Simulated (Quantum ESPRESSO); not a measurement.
Records of electronic-structure calculations.

**Li(110): thickness series by an ASE script**

The cell holds 8 atoms: 8 Li. Its edges and angles: a = 3.022 Å, b = 3.022 Å, c = 32.275 Å, α = 90.0°, β = 90.0°, γ = 70.5°. It derives from Li. Vacuum lies along c.

```
Li
1.0
     2.46780   -1.74500    0.00000
     2.46780    1.74500    0.00000
     0.00000    0.00000   32.27462
Li
8
Direct
  0.00000 0.00000 0.23238
  0.50000 0.50000 0.30884
  0.00000 0.00000 0.38531
  0.50000 0.50000 0.46177
  0.00000 0.00000 0.53823
  0.50000 0.50000 0.61469
  0.00000 0.00000 0.69116
  0.50000 0.50000 0.76762
```

| Property | Result |
| --- | --- |
| method | plane-wave DFT, PBE, GBRV ultrasoft pseudopotentials (and 1 further level or step) |
| program | Quantum ESPRESSO 7.5 |
| settings of one run | cutoff 40 Ry, smearing, Marzari-Vanderbilt smearing, smearing width 0.02 Ry, SCF threshold 1.00e-7, metal on, maxstep 100, builder bcc110, a 3.49, (3, 4, 5, 6, 7, 8) layers, vacuum 7.5, k 12, k2 12, gbrv-pbe-1.5 potentials, 12×12×1 k-mesh, assume isolated esm, esm bc bc1 |
| cost | 2 runs, 61 min in all on 2 MPI ranks of Arm Neoverse N1, shared host (the runs of this entry) |
| notes | The slabs are cut from the bulk at the tabulated lattice constant and not relaxed; the surface energy comes from a straight line through the energies of all but the thinnest slab. |
| work function of the thickest slab, PBE, GBRV ultrasoft | 3.23 eV |
| unrelaxed surface energy, PBE, GBRV ultrasoft | 0.49 J/m² |
| work function of the thickest slab, PBE, SG15 norm-conserving | 3.23 eV |
| unrelaxed surface energy, PBE, SG15 norm-conserving | 0.49 J/m² |

The thickest slab gives a work function of 3.23 eV and the series an unrelaxed surface energy of 0.49 J/m² (PBE, GBRV ultrasoft). The work function swings by 0.11 eV over 3 to 8 layers and by 0.00 eV over the last step; confined states crossing the Fermi level and the finite mesh both contribute.

[Logs are printed without paths, hosts, clocks, repeated set-up lines and the standing remarks that a program may print on its own settings, such as how far it seeks lower states.]

[Hosts, paths, dates, database ids (printed as entryN), source tags and the programs' standing remarks are cut or masked in the printed files.]

[Maps of the electrostatic potential energy from the unnamed code leave out the sawtooth potential of an applied field or a dipole correction, so their vacuum need not be flat; planar profiles and work functions include it.]
